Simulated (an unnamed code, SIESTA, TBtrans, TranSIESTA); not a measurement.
# Green-function transport: two Al(111) faces with their outer planes 3.9 Å apart, part 3 of 4

Which level of theory is enough for the transmission of two Al(111) faces with their outer planes 3.9 Å apart? The current runs along the third cell vector; the first and last atoms are layers of the leads.

SIESTA 5.4.2, TranSIESTA 5.4.2, TBtrans 5.4.2 and the unnamed code; PBE, numerical atomic orbitals (DZP), PseudoDojo norm-conserving files converted to PSML; other levels are named step by step (the session's first sound run).

So far, transmission at the Fermi level: step 4 (T(E) at 0 V, case PBE, DZP) 0.380; step 5 (unnamed code, PBE, case plane waves) 0.383. Also open channels of the lead: step 4 1.30.

**6. The junction at zero bias, case basis SZP**

This step: PBE, numerical atomic orbitals (SZP), PseudoDojo norm-conserving files converted to PSML; open system by non-equilibrium Green functions (TranSIESTA 5.4.2).

Changed here: basis SZP. A smaller basis is cheaper as a rule and a larger one more complete; the conductance shows what that is worth. The electrode was run again at this level first.

File DEV.fdf:

```
SystemLabel DEV
NumberOfAtoms 12
NumberOfSpecies 1
%block ChemicalSpeciesLabel
  1 13 Al
%endblock ChemicalSpeciesLabel
LatticeConstant 1.0 Ang
%block LatticeVectors
  2.856711 0.000000 0.000000
  1.428356 2.473985 0.000000
  0.000000 0.000000 29.557446
%endblock LatticeVectors
AtomicCoordinatesFormat Ang
%block AtomicCoordinatesAndAtomicSpecies
  0.000000 0.000000 1.166248 1
  1.428356 0.824662 3.498743 1
  2.856711 1.649323 5.831238 1
  0.000000 0.000000 8.163733 1
  1.428356 0.824662 10.496228 1
  2.856711 1.649323 12.828723 1
  0.000000 0.000000 16.728723 1
  1.428356 0.824662 19.061218 1
  2.856711 1.649323 21.393713 1
  0.000000 0.000000 23.726208 1
  1.428356 0.824662 26.058703 1
  2.856711 1.649323 28.391198 1
%endblock AtomicCoordinatesAndAtomicSpecies
XC.Functional GGA
XC.Authors PBE
PAO.BasisSize SZP
PAO.EnergyShift 0.01 Ry
PAO.SplitNorm 0.15
Mesh.Cutoff 250 Ry
ElectronicTemperature 300 K
Spin non-polarized
MaxSCFIterations 200
SCF.MustConverge true
SCF.DM.Tolerance 0.002
SCF.H.Tolerance 0.03 eV
TS.SCF.DM.Tolerance 0.0001
TS.SCF.H.Tolerance 2.205e-04 Ry
SCF.Mixer.Method Pulay
SCF.Mixer.Weight 0.05
SCF.Mixer.History 10
WriteMullikenPop 1
%block kgrid.MonkhorstPack
  10 0 0 0.0
  0 10 0 0.0
  0 0 2 0.0
%endblock kgrid.MonkhorstPack
%block TS.Elecs
  Left
  Right
%endblock TS.Elecs
%block TS.Elec.Left
  HS ELEC.TSHS
  DM-init bulk
  chemical-potential Left
  semi-inf-direction -A3
  electrode-position 1
  bulk true
  Eta 0.0001 eV
  Out-of-core true
  tbt.Out-of-core false
%endblock TS.Elec.Left
%block TS.Elec.Right
  HS ELEC.TSHS
  DM-init bulk
  chemical-potential Right
  semi-inf-direction +A3
  electrode-position end -1
  bulk true
  Eta 0.0001 eV
  Out-of-core true
  tbt.Out-of-core false
%endblock TS.Elec.Right
%block TS.ChemPots
  Left
  Right
%endblock TS.ChemPots
%block TS.ChemPot.Left
  mu V/2
  contour.eq
    begin
      C-Left
      T-Left
    end
%endblock TS.ChemPot.Left
%block TS.Contour.C-Left
  part circle
  from -30.0 eV + V/2 to -10 kT + V/2
  points 25
  method g-legendre
%endblock TS.Contour.C-Left
%block TS.Contour.T-Left
  part tail
  from prev to inf
  points 10
  method g-fermi
%endblock TS.Contour.T-Left
%block TS.ChemPot.Right
  mu -V/2
  contour.eq
    begin
      C-Right
      T-Right
    end
%endblock TS.ChemPot.Right
%block TS.Contour.C-Right
  part circle
  from -30.0 eV - V/2 to -10 kT - V/2
  points 25
  method g-legendre
%endblock TS.Contour.C-Right
%block TS.Contour.T-Right
  part tail
  from prev to inf
  points 10
  method g-fermi
%endblock TS.Contour.T-Right
TS.Elecs.Neglect.Principal true
TS.Contours.Eq.Pole 2.5 eV
%block TS.Contours.nEq
  neq
%endblock TS.Contours.nEq
%block TS.Contour.nEq.neq
  part line
  from -|V|/2 - 5 kT to |V|/2 + 5 kT
  delta 0.02 eV
  method mid-rule
%endblock TS.Contour.nEq.neq
Diag.ParallelOverK true
SaveElectrostaticPotential true
DM.UseSaveDM true
SolutionMethod transiesta
TS.Voltage 0 eV
TS.SCF.dQ.Converge false
TS.Contours.nEq.Eta 0.005 eV
```

On the command line:

```bash
$ OMP_NUM_THREADS=1 mpirun -n 4 siesta DEV.fdf > szp.scf0.out
```

Log:

```text
[...]
initatomlists: Number of atoms, orbitals, and projectors:     12   108   216
siesta: k-grid: Number of k-points = 116
ts: Voltage                                         =    0.0000 Volts
Attempting to read DM, EDM from TSDE file... Failed...
Attempting to read DM from file... Failed...
InitMesh: MESH = 24 x 24 x 288 = 165888
[...]
iscf     Eharris(eV)        E_KS(eV)     FreeEng(eV)     dDmax    Ef(eV) dHmax(eV)
[...]
ts-scf:    8     -950.504820     -950.504421     -950.504421  0.000102 -4.832595  0.008687
[...]
mix: Pulay -- inversion failed, > SVD [rank/size] 8 / 9
ts-q:    17.387     8.388     0.612     8.388     0.612 -0.204E-04
ts-scf:   11     -950.506286     -950.504997     -950.504997  0.000010 -4.832595  0.000511
[...]
SCF Convergence by DM+H criterion
max |DM_out - DM_in|         :     0.0000102132
max |H_out - H_in|      (eV) :     0.0005110986
     Q(TS) - Q(dev)          :    -0.0000203789
SCF cycle converged after 11 iterations
Total charge                  [Q]  :     35.99998
Excess charge                [dQ]  : -2.03789E-05
siesta:         Total =    -751.986389
siesta:         Fermi =      -4.832595
Job completed
```

The open region is not held to a fixed charge; it ends 2.0e-5 electron under neutrality, which is small.

**7. Transmission at zero bias, case basis SZP**

This step: PBE, numerical atomic orbitals (SZP), PseudoDojo norm-conserving files converted to PSML; open system by non-equilibrium Green functions (TBtrans 5.4.2).

File TBT.fdf:

```
TS.Voltage 0 eV
%block TBT.k
  18 0 0 0.0
  0 18 0 0.0
  0 0 1 0.0
%endblock TBT.k
%block TBT.Contour.line
  from -1.02 eV to 1.02 eV
  delta 0.04 eV
  method mid-rule
%endblock TBT.Contour.line
TBT.T.Bulk true
TBT.DOS.Gf true
TBT.T.Eig 0
TBT.Elecs.Eta 0.0001 eV
%include DEV.fdf
```

On the command line:

```bash
$ OMP_NUM_THREADS=1 mpirun -n 4 tbtrans TBT.fdf > szp.tbt0.out
```

Log:

```text
[set-up: chosen lines alone; mixer, timer, moment and ruler lines and repeats of a warning are left out throughout]
                           *  WELCOME TO TBtrans  *
reinit: Reading from file TBT.fdf
reinit: System Label: DEV
tbt: Number of transport k-points = 164
tbt: Electronic temperature (reference)             =  300.0000 K
tbt: No applied bias
tbt:           >> Electrodes <<
tbt: >> Left
tbt:   Chemical shift                               =    0.000000 eV
tbt:   Electronic temperature                       =  300.000000 K
[...]
Overlap          :  S(25,4408)|@R=2 =   0.00
 Right principal cell is extending out with 384 elements:
    Atom 1 connects with atom 3
    Orbital 7 connects with orbital 25
    Hamiltonian value: |H(7,6802)|@R=-2 =  0.108E-06 eV
    Overlap          :  S(7,6802)|@R=-2 =   0.00
Region (6): [A]-device
  [ 4 -- 9 ]
  [ 1 -- 3 ]
  [ 4 -- 6 ]
  [ 10 -- 12 ]
  [ 7 -- 9 ]
Region (3): [TRI] device region
tbt: Estimated file size of DEV.TBT.nc: 3.551 MB
[...]
Currents (ensure entire Fermi function window):
Left -> Right, V [V] / I [A]:  0.00000     V /  0.00000     A
Left -> Right, V [V] / P [W]:  0.00000     V /  0.00000     W
```

One spin. Table of transmission by energy, zero at the Fermi level:

energy (eV), transmission and a bar from the least value:
```
   -1.000      0.313 
   -0.920      0.334 ####
   -0.880      0.336 ####
   -0.800      0.344 #####
   -0.720      0.369 ##########
   -0.640      0.372 ##########
   -0.600      0.374 ###########
   -0.560      0.408 #################
   -0.520      0.403 ################
   -0.440      0.358 ########
   -0.360      0.340 #####
   -0.320      0.337 ####
   -0.240      0.336 ####
   -0.200      0.370 ##########
   -0.160      0.343 #####
   -0.120      0.364 #########
   -0.040      0.359 ########
    0.000      0.362 #########
    0.040      0.363 #########
    0.120      0.376 ###########
    0.160      0.378 ###########
    0.240      0.393 ##############
    0.320      0.406 ################
    0.360      0.410 #################
    0.440      0.429 ####################
    0.520      0.439 ######################
    0.600      0.446 #######################
    0.640      0.449 ########################
    0.720      0.448 ########################
    0.800      0.455 #########################
    0.880      0.466 ###########################
    0.920      0.465 ###########################
    1.000      0.483 ##############################
```

The conductance is 0.362 G0, 5.1 % under that of the case PBE, DZP. Per area that is a resistance of 0.00252 Ω µm², or 1.84 fΩ m² once the contact resistance of the lead's 1.330 channels (thermal mean) is taken off.

**8. Self-consistent junction, 0 V, case energy shift 0.02 Ry**

This step: PBE, numerical atomic orbitals (DZP), PseudoDojo norm-conserving files converted to PSML; open system by non-equilibrium Green functions (TranSIESTA 5.4.2).

Changed here: energy shift 0.02 Ry. The energy shift sets how far the orbitals reach: a smaller one gives longer tails, which matter for tunnelling. The electrode was run again at this level first.

DEV.fdf: that of step 6 with these lines changed.

```diff
@@ -29,4 +29,4 @@
 XC.Authors PBE
-PAO.BasisSize SZP
-PAO.EnergyShift 0.01 Ry
+PAO.BasisSize DZP
+PAO.EnergyShift 0.02 Ry
 PAO.SplitNorm 0.15
```

On the command line:

```bash
$ OMP_NUM_THREADS=1 mpirun -n 4 siesta DEV.fdf > short.scf0.out
```

Log:

```text
[...]
initatomlists: Number of atoms, orbitals, and projectors:     12   156   216
siesta: k-grid: Number of k-points = 116
ts: Voltage                                         =    0.0000 Volts
Attempting to read DM, EDM from TSDE file... Failed...
Attempting to read DM from file... Failed...
InitMesh: MESH = 24 x 24 x 288 = 165888
[...]
iscf     Eharris(eV)        E_KS(eV)     FreeEng(eV)     dDmax    Ef(eV) dHmax(eV)
[...]
ts-scf:   11     -948.362865     -948.294815     -948.294815  0.000860 -3.959685  0.081533
[...]
ts-scf:   13     -948.229444     -948.249055     -948.249055  0.000225 -3.959685  0.000752
ts-q:    17.097     8.099     0.902     8.099     0.902  0.171E-03
ts-scf:   14     -948.249052     -948.249053     -948.249053  0.000002 -3.959685  0.000736
[...]
SCF Convergence by DM+H criterion
max |DM_out - DM_in|         :     0.0000022222
max |H_out - H_in|      (eV) :     0.0007355330
     Q(TS) - Q(dev)          :     0.0001706848
SCF cycle converged after 14 iterations
Total charge                  [Q]  :     36.00017
Excess charge                [dQ]  :  1.70685E-04
siesta:         Total =    -754.999292
siesta:         Fermi =      -3.959685
Job completed
```

The open region is not held to a fixed charge; it ends 1.7e-4 electron over neutrality, which is small.

**9. Transmission at zero bias, case energy shift 0.02 Ry**

This step: PBE, numerical atomic orbitals (DZP), PseudoDojo norm-conserving files converted to PSML; open system by non-equilibrium Green functions (TBtrans 5.4.2).

TBT.fdf is that of step 7.

On the command line:

```bash
$ OMP_NUM_THREADS=1 mpirun -n 4 tbtrans TBT.fdf > short.tbt0.out
```

Log:

```text
[set-up: chosen lines alone; mixer, timer, moment and ruler lines and repeats of a warning are left out throughout]
                           *  WELCOME TO TBtrans  *
reinit: Reading from file TBT.fdf
reinit: System Label: DEV
tbt: Number of transport k-points = 164
tbt: Electronic temperature (reference)             =  300.0000 K
tbt: No applied bias
tbt:           >> Electrodes <<
tbt: >> Left
tbt:   Chemical shift                               =    0.000000 eV
tbt:   Electronic temperature                       =  300.000000 K
[...]
tbt:   Chemical shift                               =    0.000000 eV
tbt:   Electronic temperature                       =  300.000000 K
tbt:   Electrode self-energy imaginary Eta          =  0.1000E-03 eV
ts:              >> TBtrans contour <<
 Left principal cell is perfect!
 Right principal cell is perfect!
Region (6): [A]-device
  [ 4 -- 9 ]
  [ 1 -- 3 ]
  [ 4 -- 6 ]
  [ 10 -- 12 ]
  [ 7 -- 9 ]
Region (4): [TRI] device region
tbt: Estimated file size of DEV.TBT.nc: 5.082 MB
[...]
Currents (ensure entire Fermi function window):
Left -> Right, V [V] / I [A]:  0.00000     V /  0.00000     A
Left -> Right, V [V] / P [W]:  0.00000     V /  0.00000     W
```

One spin. Transmission against energy, zero at the Fermi level:

| energy (eV) | transmission |
| --- | --- |
| -1.000 | 0.329 |
| -0.920 | 0.347 |
| -0.800 | 0.358 |
| -0.720 | 0.388 |
| -0.600 | 0.383 |
| -0.520 | 0.425 |
| -0.440 | 0.365 |
| -0.320 | 0.354 |
| -0.240 | 0.355 |
| -0.200 | 0.379 |
| -0.160 | 0.361 |
| -0.040 | 0.382 |
| 0.000 | 0.380 |
| 0.040 | 0.382 |
| 0.160 | 0.399 |
| 0.240 | 0.414 |
| 0.320 | 0.428 |
| 0.440 | 0.450 |
| 0.520 | 0.459 |
| 0.600 | 0.466 |
| 0.720 | 0.462 |
| 0.800 | 0.475 |
| 0.920 | 0.486 |
| 1.000 | 0.508 |

The conductance is 0.381 G0, within 0.5 % of that of the case PBE, DZP. Per area that is a resistance of 0.00239 Ω µm², or 1.71 fΩ m² once the contact resistance of the lead's 1.330 channels (thermal mean) is taken off.

**10. Self-consistent junction, 0 V, case basis TZP**

This step: PBE, numerical atomic orbitals (TZP), PseudoDojo norm-conserving files converted to PSML; open system by non-equilibrium Green functions (TranSIESTA 5.4.2).

Changed here: basis TZP. A smaller basis is cheaper as a rule and a larger one more complete; the conductance shows what that is worth. The electrode was run again at this level first.

DEV.fdf: that of step 8 with these lines changed.

```diff
@@ -29,4 +29,4 @@
 XC.Authors PBE
-PAO.BasisSize DZP
-PAO.EnergyShift 0.02 Ry
+PAO.BasisSize TZP
+PAO.EnergyShift 0.01 Ry
 PAO.SplitNorm 0.15
```

On the command line:

```bash
$ OMP_NUM_THREADS=1 mpirun -n 4 siesta DEV.fdf > tzp.scf0.out
```

Log:

```text
[...]
initatomlists: Number of atoms, orbitals, and projectors:     12   204   216
siesta: k-grid: Number of k-points = 116
ts: Voltage                                         =    0.0000 Volts
Attempting to read DM, EDM from TSDE file... Failed...
Attempting to read DM from file... Failed...
InitMesh: MESH = 24 x 24 x 288 = 165888
[...]
iscf     Eharris(eV)        E_KS(eV)     FreeEng(eV)     dDmax    Ef(eV) dHmax(eV)
[...]
ts-scf:   12     -947.702688     -947.660714     -947.660714  0.000501 -4.867484  0.008204
[...]
ts-scf:   14     -947.656640     -947.658146     -947.658146  0.000027 -4.867484  0.006870
ts-q:    16.993     7.994     1.006     7.994     1.006 -0.472E-03
ts-scf:   15     -947.660645     -947.659381     -947.659381  0.000059 -4.867484  0.000777
[...]
SCF Convergence by DM+H criterion
max |DM_out - DM_in|         :     0.0000589546
max |H_out - H_in|      (eV) :     0.0007771476
     Q(TS) - Q(dev)          :    -0.0004719423
SCF cycle converged after 15 iterations
Total charge                  [Q]  :     35.99953
Excess charge                [dQ]  : -4.71942E-04
siesta:         Total =    -755.470919
siesta:         Fermi =      -4.867484
Job completed
```

The open region is not held to a fixed charge; it ends 4.7e-4 electron under neutrality, which is small.

**11. T(E) at 0 V, case basis TZP**

This step: PBE, numerical atomic orbitals (TZP), PseudoDojo norm-conserving files converted to PSML; open system by non-equilibrium Green functions (TBtrans 5.4.2).

TBT.fdf is that of step 9.

On the command line:

```bash
$ OMP_NUM_THREADS=1 mpirun -n 4 tbtrans TBT.fdf > tzp.tbt0.out
```

Log:

```text
[set-up: chosen lines alone; mixer, timer, moment and ruler lines and repeats of a warning are left out throughout]
                           *  WELCOME TO TBtrans  *
reinit: Reading from file TBT.fdf
reinit: System Label: DEV
tbt: Number of transport k-points = 164
tbt: Electronic temperature (reference)             =  300.0000 K
tbt: No applied bias
tbt:           >> Electrodes <<
tbt: >> Left
tbt:   Chemical shift                               =    0.000000 eV
tbt:   Electronic temperature                       =  300.000000 K
[...]
Overlap          :  S(49,8328)|@R=2 =   0.00
 Right principal cell is extending out with 384 elements:
    Atom 1 connects with atom 3
    Orbital 15 connects with orbital 49
    Hamiltonian value: |H(15,12850)|@R=-2 =  0.108E-06 eV
    Overlap          :  S(15,12850)|@R=-2 =   0.00
Region (6): [A]-device
  [ 4 -- 9 ]
  [ 1 -- 3 ]
  [ 4 -- 6 ]
  [ 10 -- 12 ]
  [ 7 -- 9 ]
Region (3): [TRI] device region
tbt: Estimated file size of DEV.TBT.nc: 6.615 MB
[...]
Currents (ensure entire Fermi function window):
Left -> Right, V [V] / I [A]:  0.00000     V /  0.00000     A
Left -> Right, V [V] / P [W]:  0.00000     V /  0.00000     W
```

One spin. Transmission against energy, zero at the Fermi level:

energy (eV), transmission and a bar from the least value:
```
   -1.000      0.327 
   -0.920      0.348 ####
   -0.880      0.348 ####
   -0.800      0.356 #####
   -0.720      0.391 ###########
   -0.640      0.368 #######
   -0.600      0.380 #########
   -0.520      0.427 #################
   -0.440      0.363 ######
   -0.360      0.352 ####
   -0.320      0.353 ####
   -0.240      0.356 #####
   -0.160      0.363 ######
   -0.120      0.375 ########
   -0.040      0.383 #########
    0.000      0.379 #########
    0.040      0.382 #########
    0.120      0.394 ###########
    0.160      0.402 ############
    0.240      0.416 ###############
    0.320      0.430 #################
    0.360      0.435 ##################
    0.440      0.452 #####################
    0.520      0.461 ######################
    0.600      0.468 #######################
    0.640      0.471 ########################
    0.720      0.460 ######################
    0.800      0.473 ########################
    0.880      0.483 ##########################
    0.920      0.483 ##########################
    1.000      0.507 ##############################
```

The conductance is 0.382 G0, within 0.5 % of that of the case PBE, DZP. Per area that is a resistance of 0.00239 Ω µm², or 1.70 fΩ m² once the contact resistance of the lead's 1.330 channels (thermal mean) is taken off.

**12. The junction at zero bias, case basis DZ**

This step: PBE, numerical atomic orbitals (DZ), PseudoDojo norm-conserving files converted to PSML; open system by non-equilibrium Green functions (TranSIESTA 5.4.2).

Changed here: basis DZ. A smaller basis is cheaper as a rule and a larger one more complete; the conductance shows what that is worth. The electrode was run again at this level first.

DEV.fdf: that of step 10 with these lines changed.

```diff
@@ -29,3 +29,3 @@
 XC.Authors PBE
-PAO.BasisSize TZP
+PAO.BasisSize DZ
 PAO.EnergyShift 0.01 Ry
```

On the command line:

```bash
$ OMP_NUM_THREADS=1 mpirun -n 4 siesta DEV.fdf > dz.scf0.out
```

Log:

```text
[...]
initatomlists: Number of atoms, orbitals, and projectors:     12    96   216
siesta: k-grid: Number of k-points = 116
ts: Voltage                                         =    0.0000 Volts
Attempting to read DM, EDM from TSDE file... Failed...
Attempting to read DM from file... Failed...
InitMesh: MESH = 24 x 24 x 288 = 165888
[...]
iscf     Eharris(eV)        E_KS(eV)     FreeEng(eV)     dDmax    Ef(eV) dHmax(eV)
[...]
ts-scf:   32     -959.647739     -959.643458     -959.643458  0.000092 -4.369895  0.009700
[...]
ts-scf:   34     -959.647129     -959.637041     -959.637041  0.000192 -4.369895  0.000551
ts-q:    18.185     9.179    -0.180     9.179    -0.180  0.268E-02
ts-scf:   35     -959.637748     -959.637391     -959.637391  0.000013 -4.369895  0.000523
[...]
SCF Convergence by DM+H criterion
max |DM_out - DM_in|         :     0.0000134499
max |H_out - H_in|      (eV) :     0.0005225594
     Q(TS) - Q(dev)          :     0.0026781953
SCF cycle converged after 35 iterations
Total charge                  [Q]  :     36.00268
Excess charge                [dQ]  :  2.67820E-03
siesta:         Total =    -751.089950
siesta:         Fermi =      -4.369895
Job completed
```

The open region is not held to a fixed charge; it ends 0.0027 electron over neutrality, which is small.

(Part 3 of 4 ends here.)

[Logs are printed without paths, hosts, clocks, repeated set-up lines and the standing remarks that a program may print on its own settings, such as how far it seeks lower states.]

[Hosts, paths, dates, database ids (printed as entryN), source tags and the programs' standing remarks are cut or masked in the printed files.]

[The hand estimate by Mott's formula is printed only where it lies within 25 % of the full integral.]
